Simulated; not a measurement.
**Simulated STM of Fe(100)-(2x1)-In, bridge site**

Aim: Tersoff-Hamann images and vacuum spectra of Fe(100)-(2x1)-In, bridge site.

Program: an electronic-structure code. Level of theory: plane-wave DFT, PBE, built-in PAW, in the first sound run; inputs show where later runs differ. Results are calculated unless marked as measured.

Report form: the programs' logs are mostly left out.

## (1) Starting point

The cell holds 11 atoms: 10 Fe and 1 In. Its edges and angles: a = 5.740 Å, b = 2.870 Å, c = 25.138 Å, α = 90.0°, β = 90.0°, γ = 90.0°. Vacuum lies along c.

Structure file:

```cif
data_structure
_symmetry_space_group_name_H-M 'P 1'
_symmetry_Int_Tables_number 1
_cell_length_a 5.7400
_cell_length_b 2.8700
_cell_length_c 25.1376
_cell_angle_alpha 90.000
_cell_angle_beta 90.000
_cell_angle_gamma 90.000
_cell_volume 414.11
loop_
_atom_site_label
_atom_site_type_symbol
_atom_site_fract_x
_atom_site_fract_y
_atom_site_fract_z
_atom_site_occupancy
Fe1 Fe 0.00000 0.00000 0.33814 1
Fe2 Fe 0.50000 0.00000 0.33814 1
Fe3 Fe 0.25000 0.50000 0.39522 1
Fe4 Fe 0.75000 0.50000 0.39522 1
Fe5 Fe 0.00000 0.00000 0.45231 1
Fe6 Fe 0.50000 0.00000 0.45231 1
Fe7 Fe 0.25000 0.50000 0.50940 1
Fe8 Fe 0.75000 0.50000 0.50940 1
Fe9 Fe 0.00000 0.00000 0.56648 1
Fe10 Fe 0.50000 0.00000 0.56648 1
In11 In 0.25000 0.00000 0.66186 1
```

## (2) Relaxing the slab

The structure is relaxed first, because levels and dipoles at a surface follow the positions of the outer atoms.

input.yaml reads:

```yaml
crystal:
  lattice:
    - [5.74, 0.0, 0.0]
    - [0.0, 2.87, 0.0]
    - [0.0, 0.0, 25.1376402983]
  atoms:
    - { symbol: Fe, position: [0.0, 0.0, 0.3381383415], spin: 2.5 }
    - { symbol: Fe, position: [0.5, 0.0, 0.3381383415], spin: 2.5 }
    - { symbol: Fe, position: [0.25, 0.5, 0.3952240498], spin: 2.5 }
    - { symbol: Fe, position: [0.75, 0.5, 0.3952240498], spin: 2.5 }
    - { symbol: Fe, position: [0.0, 0.0, 0.452309758], spin: 2.5 }
    - { symbol: Fe, position: [0.5, 0.0, 0.452309758], spin: 2.5 }
    - { symbol: Fe, position: [0.25, 0.5, 0.5093954662], spin: 2.5 }
    - { symbol: Fe, position: [0.75, 0.5, 0.5093954662], spin: 2.5 }
    - { symbol: Fe, position: [0.0, 0.0, 0.5664811745], spin: 2.5 }
    - { symbol: Fe, position: [0.5, 0.0, 0.5664811745], spin: 2.5 }
    - { symbol: In, position: [0.25, 0.0, 0.6618616585] }
magnetization:
  spin_polarized: true
kpoints:
  mp_grid: { grid: [5, 10, 1] }
hamiltonian:
  xc: pbe
scf:
  occupations: { method: fermi_dirac, width: 0.1 }
  convergence: { dr2_threshold: 1.0e-08 }
efield:
  axis: 3
  dipole_correction: true
  ramp_position: 0.97
  ramp_width: 0.06
relax:
  f_tol: 0.015
  max_steps: 90
  constraints: [{ sites: [0, 1, 2, 3] }]
output:
  write_potential: true
  write_density: true
  volumetric_format: npy
```

The run is started by

```
$ dft run input.yaml --threads 4 --pin off --max-ram 12288MiB --backend cpu --events-out ev --progress --plain --runs-dir out
```

Run time: 8.7 min. Hardware: 4 threads of Arm Neoverse V1, shared host; peak memory 2 GiB.

Relaxation path:

```
step  energy less that of the first step (eV)  largest force component (eV/Å)
   1                                   0.0000                          0.3510
   2                                  -0.0216                          0.2138
   3                                  -0.0361                          0.0418
   4                                  -0.0380                          0.0316
   5                                  -0.0394                          0.0154
   6                                  -0.0394                          0.0053
```

Forces are held to the 4 operations that the run works with; a distortion that breaks them can't arise in this run.

The atoms that moved most (Å):

```
atom      dx     dy      dz  length
In11   0.000  0.000  -0.180   0.180
 Fe9  -0.083  0.000  -0.106   0.135
Fe10   0.083  0.000  -0.106   0.135
 Fe8   0.000  0.000  -0.061   0.061
 Fe6  -0.016  0.000  -0.015   0.022
 Fe5   0.016  0.000  -0.015   0.022
 Fe7   0.000  0.000   0.012   0.012
```

This step gave:

```
energy at zero smearing        : -50397.5461 eV
total moment                   : 25.61 μB
work function, upper face      : 4.073 eV
work function, lower face      : 3.829 eV
dipole along the normal        : -0.02222 e·Å
step between the vacuum levels : 0.2441 eV
```

Site moment by atom:

```
atom  site moment (μB)
 Fe1              2.97
 Fe2              2.97
 Fe3              2.36
 Fe4              2.39
 Fe5              2.45
 Fe6              2.45
 Fe7              2.35
 Fe8              2.25
 Fe9              2.70
Fe10              2.70
In11             -0.03
```

The relaxation took 6 steps and lowered the energy by 0.039 eV; the largest force on the free atoms ends at 0.0053 eV/Å.

The work function of the upper face is 4.07 eV.

## (3) Images and spectra

This step: plane-wave DFT, PBE, built-in PAW; Tersoff-Hamann images.

In the Tersoff-Hamann model the current follows the density of the states between the Fermi level and the bias, at the tip's place. That density is a faint tail, so the mesh is dense, empty bands are added and converged tightly, and narrow windows give the spectrum.

input.yaml reads:

```yaml
crystal:
  lattice:
    - [5.74, 0.0, 0.0]
    - [0.0, 2.87, 0.0]
    - [0.0, 0.0, 25.1376402983]
  atoms:
    - { symbol: Fe, position: [0.0, 0.0, 0.3381383415], spin: 2.5 }
    - { symbol: Fe, position: [0.5, 0.0, 0.3381383415], spin: 2.5 }
    - { symbol: Fe, position: [0.25, 0.5, 0.3952240498], spin: 2.5 }
    - { symbol: Fe, position: [0.75, 0.5, 0.3952240498], spin: 2.5 }
    - { symbol: Fe, position: [0.0028358777, 0.0, 0.4517294046], spin: 2.5 }
    - { symbol: Fe, position: [0.4971641223, 0.0, 0.4517294046], spin: 2.5 }
    - { symbol: Fe, position: [0.25, 0.5, 0.5098855691], spin: 2.5 }
    - { symbol: Fe, position: [0.75, 0.5, 0.5069653902], spin: 2.5 }
    - { symbol: Fe, position: [-0.014488081, 0.0, 0.5622638395], spin: 2.5 }
    - { symbol: Fe, position: [0.514488081, 0.0, 0.5622638395], spin: 2.5 }
    - { symbol: In, position: [0.25, 0.0, 0.6547015532] }
magnetization:
  spin_polarized: true
kpoints:
  mp_grid: { grid: [10, 20, 1] }
hamiltonian:
  xc: pbe
scf:
  occupations: { method: fermi_dirac, width: 0.05 }
  convergence: { dr2_threshold: 1.0e-09 }
  n_extra_bands: 23
efield:
  axis: 3
  dipole_correction: true
  ramp_position: 0.97
  ramp_width: 0.06
output:
  band_densities:
    - { e_range: [-0.05, 0] }
    - { e_range: [-0.4, 0] }
    - { e_range: [-1.2, 0] }
    - { e_range: [0, 0.05] }
    - { e_range: [0, 0.4] }
    - { e_range: [0, 1.2] }
    - { e_range: [-2.0, -1.8] }
    - { e_range: [-1.8, -1.6] }
    - { e_range: [-1.6, -1.4] }
    - { e_range: [-1.4, -1.2] }
    - { e_range: [-1.2, -1.0] }
    - { e_range: [-1.0, -0.8] }
    - { e_range: [-0.8, -0.6] }
    - { e_range: [-0.6, -0.4] }
    - { e_range: [-0.4, -0.2] }
    - { e_range: [-0.2, 0.0] }
    - { e_range: [0.0, 0.2] }
    - { e_range: [0.2, 0.4] }
    - { e_range: [0.4, 0.6] }
    - { e_range: [0.6, 0.8] }
    - { e_range: [0.8, 1.0] }
    - { e_range: [1.0, 1.2] }
    - { e_range: [1.2, 1.4] }
    - { e_range: [1.4, 1.6] }
    - { e_range: [1.6, 1.8] }
    - { e_range: [1.8, 2.0] }
  band_residual_tolerance: 0.0001
  dos: { projected: true, e_range: [-5, 4] }
  write_potential: true
  write_density: true
  volumetric_format: npy
```

Elapsed: 14 min, on 4 threads; peak memory 5.5 GiB; 55 min of CPU time.

This step gave:

- energy at zero smearing: -50397.5324 eV
- total moment: 25.88 μB
- work function, upper face: 4.068 eV
- work function, lower face: 3.805 eV
- dipole along the normal: -0.02398 e·Å
- decay constant at -0.05 V: 1.075 Å⁻¹
- decay constant at -0.4 V: 1.093 Å⁻¹
- decay constant at -1.2 V: 1.139 Å⁻¹
- decay constant at +0.05 V: 1.083 Å⁻¹
- decay constant at +0.4 V: 1.069 Å⁻¹
- decay constant at +1.2 V: 1.012 Å⁻¹
- step between the vacuum levels: 0.2634 eV

Tip height over the top atom over a1 and a2. Constant current at the density 2.637e-07 e/Å^3, sample bias +0.05 V.

Ten even steps from '0' (4.65 Å) to '9' (5.19 Å):
```
67899999876431000134
67899999876431000134
67899999876431000134
67899999876431000134
67899999876431000134
67899999876431000134
67899999876431000134
67899999876431000134
67899999876431000134
67899999876431000134
67899999876431000134
67899999876431000134
67899999876431000134
67899999876431000134
67899999876431000134
67899999876431000134
67899999876431000134
67899999876431000134
67899999876431000134
67899999876431000134
```
Columns: a1 from 0 to 0.95; rows upwards: a2 from 0 to 0.95.

Tip height over the top atom over a1 and a2. Constant current at the density 1.568e-04 e/Å^3, sample bias +0.4 V.

Ten even steps from '0' (2.05 Å) to '9' (3.30 Å):
```
78999999987642101246
78999999987642101246
78999999987642101246
78899999887642101246
78899999887542101245
78899999887542000245
78899999887542000245
78899999887542000245
78899999887542000245
78899999887542000245
78899999887542000245
78899999887542000245
78899999887542000245
78899999887542000245
78899999887542101245
78899999887642101246
78999999987642101246
78999999987642101246
78999999987642101246
78999999987642101246
```
Columns: a1 from 0 to 0.95; rows upwards: a2 from 0 to 0.95.

Tip height over the top atom over a1 and a2. Constant current at the density 1.039e-05 e/Å^3, sample bias +1.2 V, tip polarisation 0.4 along the up spin.

Ten even steps from '0' (4.70 Å) to '9' (5.18 Å):
```
67899999876431000134
67899999876431000134
67899999876431000134
67899999876431000134
67899999876431000134
67899999876431000134
67899999876431000134
67899999876431000134
67899999876431000134
67899999876431000134
67899999876431000134
67899999876431000134
67899999876431000134
67899999876431000134
67899999876431000134
67899999876431000134
67899999876431000134
67899999876431000134
67899999876431000134
67899999876431000134
```
Columns: a1 from 0 to 0.95; rows upwards: a2 from 0 to 0.95.

Tip height over the top atom over a1 and a2. Constant current at the density 2.858e-05 e/Å^3, sample bias -0.05 V.

Values in Å, 12 rows by 16 columns, each cell a mean:
```
2.98 3.14 3.25 3.31 3.33 3.30 3.23 3.11 2.91 2.66 2.33 1.92 1.71 1.99 2.39 2.71
2.97 3.13 3.24 3.31 3.33 3.30 3.23 3.11 2.90 2.65 2.32 1.91 1.69 1.98 2.38 2.70
2.96 3.12 3.23 3.30 3.32 3.29 3.22 3.10 2.90 2.64 2.31 1.90 1.68 1.97 2.37 2.69
2.95 3.12 3.23 3.29 3.31 3.28 3.21 3.09 2.89 2.63 2.29 1.88 1.65 1.95 2.36 2.68
2.95 3.11 3.22 3.29 3.31 3.28 3.20 3.09 2.88 2.62 2.28 1.86 1.64 1.94 2.35 2.67
2.94 3.11 3.22 3.28 3.30 3.27 3.20 3.08 2.87 2.62 2.28 1.86 1.63 1.93 2.34 2.67
2.94 3.11 3.22 3.28 3.30 3.27 3.20 3.09 2.88 2.62 2.28 1.86 1.63 1.93 2.34 2.67
2.95 3.11 3.22 3.29 3.31 3.28 3.21 3.09 2.88 2.63 2.29 1.87 1.65 1.95 2.35 2.68
2.96 3.12 3.23 3.30 3.32 3.29 3.22 3.10 2.89 2.64 2.30 1.89 1.67 1.96 2.36 2.69
2.97 3.13 3.24 3.30 3.32 3.29 3.22 3.11 2.90 2.65 2.31 1.91 1.69 1.98 2.38 2.70
2.98 3.14 3.24 3.31 3.33 3.30 3.23 3.11 2.91 2.66 2.32 1.92 1.70 1.99 2.39 2.71
2.98 3.14 3.25 3.31 3.33 3.30 3.23 3.12 2.91 2.66 2.33 1.93 1.71 2.00 2.39 2.71
```
Columns: a1 from 0 to 0.95; rows upwards: a2 from 0 to 0.95.

Density over a1 and a2. Constant height 5 Å over the top atom, sample bias -0.05 V, tip polarisation 0.4 along the up spin.

Ten even steps from '0' (1.28 × 1e-7 e/Å³) to '9' (4.03 × 1e-7 e/Å³):
```
46789998764310000013
46789998764310000013
46789998764310000013
46789998764310000013
46789998764310000013
46789998764310000013
46789998764310000013
46789998764310000013
46789998764310000013
46789998764310000013
46789998764310000013
46789998764310000013
46789998764310000013
46789998764310000013
46789998764310000013
46789998764310000013
46789998764310000013
46789998764310000013
46789998764310000013
46789998764310000013
```
Columns: a1 from 0 to 0.95; rows upwards: a2 from 0 to 0.95.

The local density of states 4 A over the top atom by energy, zero at the Fermi level; values in e/(Å³ eV):

```
energy (eV)  mean over the cell  over In (atom 11)  over Fe (atom 9)
      -1.90              6.6e-6             1.3e-5            6.4e-6
      -1.70              5.7e-6             1.1e-5            5.6e-6
      -1.50              1.6e-5             3.0e-5            1.5e-5
      -1.30              2.4e-5             4.4e-5            2.3e-5
      -1.10              2.6e-5             4.4e-5            2.6e-5
      -0.90              2.9e-5             5.2e-5            2.8e-5
      -0.70              2.6e-5             5.0e-5            2.6e-5
      -0.50              2.8e-5             5.0e-5            2.8e-5
      -0.30              3.0e-5             5.0e-5            2.9e-5
      -0.10              5.0e-5             8.8e-5            4.9e-5
      -0.03              6.9e-5             1.2e-4            6.6e-5
       0.03              4.7e-5             8.4e-5            4.5e-5
       0.10              4.8e-5             8.2e-5            4.6e-5
       0.30              4.7e-5             7.7e-5            4.7e-5
       0.50              5.4e-5             9.1e-5            5.4e-5
       0.70              7.8e-5             1.3e-4            7.7e-5
       0.90              8.4e-5             1.4e-4            8.3e-5
       1.10              8.9e-5             1.5e-4            8.7e-5
       1.30              4.1e-5             6.9e-5            4.1e-5
       1.50              6.7e-5             1.1e-4            7.0e-5
       1.70              6.6e-5             1.0e-4            6.8e-5
       1.90              9.1e-5             1.2e-4            9.7e-5
```

The spin polarisation of the vacuum states at 4 A by energy, zero at the Fermi level:

```
energy (eV)  mean over the cell  over In (atom 11)  over Fe (atom 9)
      -1.90               0.241              0.177             0.271
      -1.70               0.487              0.414             0.459
      -1.50               0.358              0.325             0.343
      -1.30               0.104              0.144            0.0872
      -1.10              -0.127             0.0494            -0.155
      -0.90             -0.0895            -0.0590            -0.110
      -0.70             -0.0776             -0.116           -0.0749
      -0.50              -0.525             -0.475            -0.510
      -0.30              -0.253             -0.232            -0.271
      -0.10              -0.623             -0.667            -0.607
      -0.03              -0.818             -0.844            -0.808
       0.03              -0.506             -0.521            -0.501
       0.10              -0.214             -0.277            -0.204
       0.30               0.186              0.183             0.190
       0.50             -0.0425            -0.0504           -0.0440
       0.70               0.414              0.415             0.412
       0.90              -0.410             -0.519            -0.385
       1.10               0.101             0.0247             0.113
       1.30               0.331              0.304             0.347
       1.50               0.274              0.154             0.244
       1.70              0.0878              0.170            0.0615
       1.90              -0.341             -0.301            -0.365
```

States from -1.2 to 0 eV. The planar mean of the window's density by height over the top atom:

```
height over the top atom (Å)  planar mean of the window's density (e/Å³)
                        1.50                                     0.00779
                        1.75                                     0.00495
                        2.00                                     0.00303
                        2.25                                     0.00181
                        2.50                                     0.00107
                        2.75                                      6.2e-4
                        3.00                                      3.6e-4
                        3.25                                      2.1e-4
                        3.50                                      1.2e-4
                        3.75                                      6.7e-5
                        4.00                                      3.8e-5
                        4.25                                      2.1e-5
                        4.50                                      1.2e-5
                        4.75                                      6.8e-6
                        5.00                                      3.8e-6
                        5.25                                      2.1e-6
                        5.50                                      1.2e-6
                        5.75                                      6.7e-7
                        6.00                                      3.7e-7
                        6.25                                      2.1e-7
                        6.50                                      1.2e-7
                        6.75                                      6.6e-8
                        7.00                                      3.7e-8
```

Projected DOS per atom over height of the atomic layer and energy from the Fermi level. Layers: Fe2 Fe2 Fe2 Fe2 Fe2 In from below.

Ten even steps from '0' (0.22 states/eV) to '9' (3.30 states/eV), each cell a mean:
```
000001
000001
010101
143421
355541
444420
421131
301031
501041
222331
244531
498951
498961
653350
523260
733470
623340
535440
431220
222220
112100
000000
```
Columns: height of the atomic layer (Å) from 8.5 to 16.5 (not evenly spaced); rows upwards: energy from the Fermi level (eV) from -4.97 to 3.5.

Site moment by atom:

```
atom  site moment (μB)
 Fe1              2.98
 Fe2              2.98
 Fe3              2.39
 Fe4              2.41
 Fe5              2.50
 Fe6              2.50
 Fe7              2.38
 Fe8              2.29
 Fe9              2.72
Fe10              2.72
In11             -0.04
```

Spin density in the ca plane at fractional y = 0.000, with atoms of Fe and In within 0.2 Å of it.

Values in e/Å³, 8 rows by 16 columns, each cell a mean:
```
0.2 1.7 0.0 0.3 1.3 0.0 0.9 1.4 0.0 0.0 0.0 0.0 0.0 0.0 0.0 0.0
0.0 0.0 0.0 0.0 0.0 0.0 0.0 0.1 0.0 0.0 0.0 0.0 0.0 0.0 0.0 0.0
0.0 0.1 0.0 0.0 0.1 0.0 0.1 0.2 0.0 0.0 0.0 0.0 0.0 0.0 0.0 0.0
0.3 2.9 0.1 0.5 2.3 0.0 1.4 2.0 0.0 0.0 0.0 0.0 0.0 0.0 0.0 0.0
0.2 1.8 0.0 0.3 1.5 0.0 0.6 0.8 0.0 0.0 0.0 0.0 0.0 0.0 0.0 0.0
0.0 0.0 0.0 0.0 0.0 0.0 0.0 0.0 0.0 0.0 0.0 0.0 0.0 0.0 0.0 0.0
0.1 0.1 0.0 0.0 0.1 0.0 0.0 0.1 0.0 0.0 0.0 0.0 0.0 0.0 0.0 0.0
0.3 3.0 0.1 0.5 2.5 0.0 1.1 1.5 0.0 0.0 0.0 0.0 0.0 0.0 0.0 0.0
```
Columns run along c (16.0 Å, from fractional 0.29 to 0.93 of the cell), rows up along a (5.7 Å). Atoms in or near the plane, at fractional coordinates: Fe at (0.34, 0.00), Fe at (0.34, 0.50), Fe at (0.45, 0.00), Fe at (0.45, 0.50), Fe at (0.56, 0.99), Fe at (0.56, 0.51), In at (0.65, 0.25).

Band density in the ca plane at fractional y = 0.000, with atoms of Fe and In within 0.2 Å of it.

Ten steps, logarithmic in the rise over the least value, from '0' (0.00 Å⁻³) to '9' (0.12 Å⁻³), each cell a mean:
```
23688520014763101589842110000000000000000000
12444320012222001356641100000000000000000000
12222110001110000123321100000000000000000000
11111100000000000012221000000000000000000000
12222210001110000123321100000000000000000000
13455420012232001356641100000000000000000000
23688520014763101589842110000000000000000000
23799620015873101489852111111000000000000000
13577520014552102466643211111100000000000000
12333210011111001232232211112110000000000000
11111100000000000111122112212210000000000000
11111100000000000111122112212210000000000000
12333210011111001232232210112110000000000000
13576520014552112466543211111100000000000000
23799620015873101489852111110000000000000000
```
Columns run along c (16.0 Å, from fractional 0.29 to 0.93 of the cell), rows up along a (5.7 Å). Atoms in or near the plane, at fractional coordinates: Fe at (0.34, 0.00), Fe at (0.34, 0.50), Fe at (0.45, 0.00), Fe at (0.45, 0.50), Fe at (0.56, 0.99), Fe at (0.56, 0.51), In at (0.65, 0.25).

Band density in the ca plane at fractional y = 0.000, with atoms of Fe and In within 0.2 Å of it.

Values in units of 1e-1 Å⁻³, 8 rows by 16 columns, each cell a mean:
```
0.2 1.6 0.1 0.5 2.1 0.1 1.6 2.0 0.1 0.1 0.0 0.0 0.0 0.0 0.0 0.0
0.1 0.1 0.0 0.1 0.1 0.0 0.1 0.2 0.0 0.0 0.0 0.0 0.0 0.0 0.0 0.0
0.1 0.2 0.1 0.1 0.1 0.0 0.2 0.3 0.0 0.0 0.0 0.0 0.0 0.0 0.0 0.0
0.3 2.7 0.1 0.7 3.7 0.1 2.1 3.0 0.1 0.1 0.0 0.0 0.0 0.0 0.0 0.0
0.2 1.6 0.1 0.5 2.4 0.1 0.9 1.3 0.2 0.1 0.1 0.0 0.0 0.0 0.0 0.0
0.1 0.1 0.0 0.1 0.1 0.0 0.1 0.1 0.1 0.1 0.1 0.0 0.0 0.0 0.0 0.0
0.1 0.2 0.1 0.1 0.2 0.1 0.1 0.2 0.1 0.1 0.1 0.0 0.0 0.0 0.0 0.0
0.3 2.7 0.1 0.7 3.9 0.1 1.5 2.4 0.2 0.1 0.1 0.0 0.0 0.0 0.0 0.0
```
Columns run along c (16.0 Å, from fractional 0.29 to 0.93 of the cell), rows up along a (5.7 Å). Atoms in or near the plane, at fractional coordinates: Fe at (0.34, 0.00), Fe at (0.34, 0.50), Fe at (0.45, 0.00), Fe at (0.45, 0.50), Fe at (0.56, 0.99), Fe at (0.56, 0.51), In at (0.65, 0.25).

By hand: a state at energy E under a flat barrier decays with κ = 0.512 √(barrier in eV) Å⁻¹. For the window at +0.05 V the mean barrier is 4.07 − (+0.03) = 4.04 eV, so κ = 1.03 Å⁻¹ for states at the zone centre; the fit gives 1.08 Å⁻¹. It is larger, as for states with momentum along the surface, which decay faster.

Over the biases and setpoints the corrugation runs from 0.47 to 1.8 Å.

(Part 1 of 3 ends here.)

[Logs are printed without paths, hosts, clocks, repeated set-up lines and the standing remarks that a program may print on its own settings, such as how far it seeks lower states.]

[Hosts, paths, dates, database ids (printed as entryN), source tags and the programs' standing remarks are cut or masked in the printed files.]
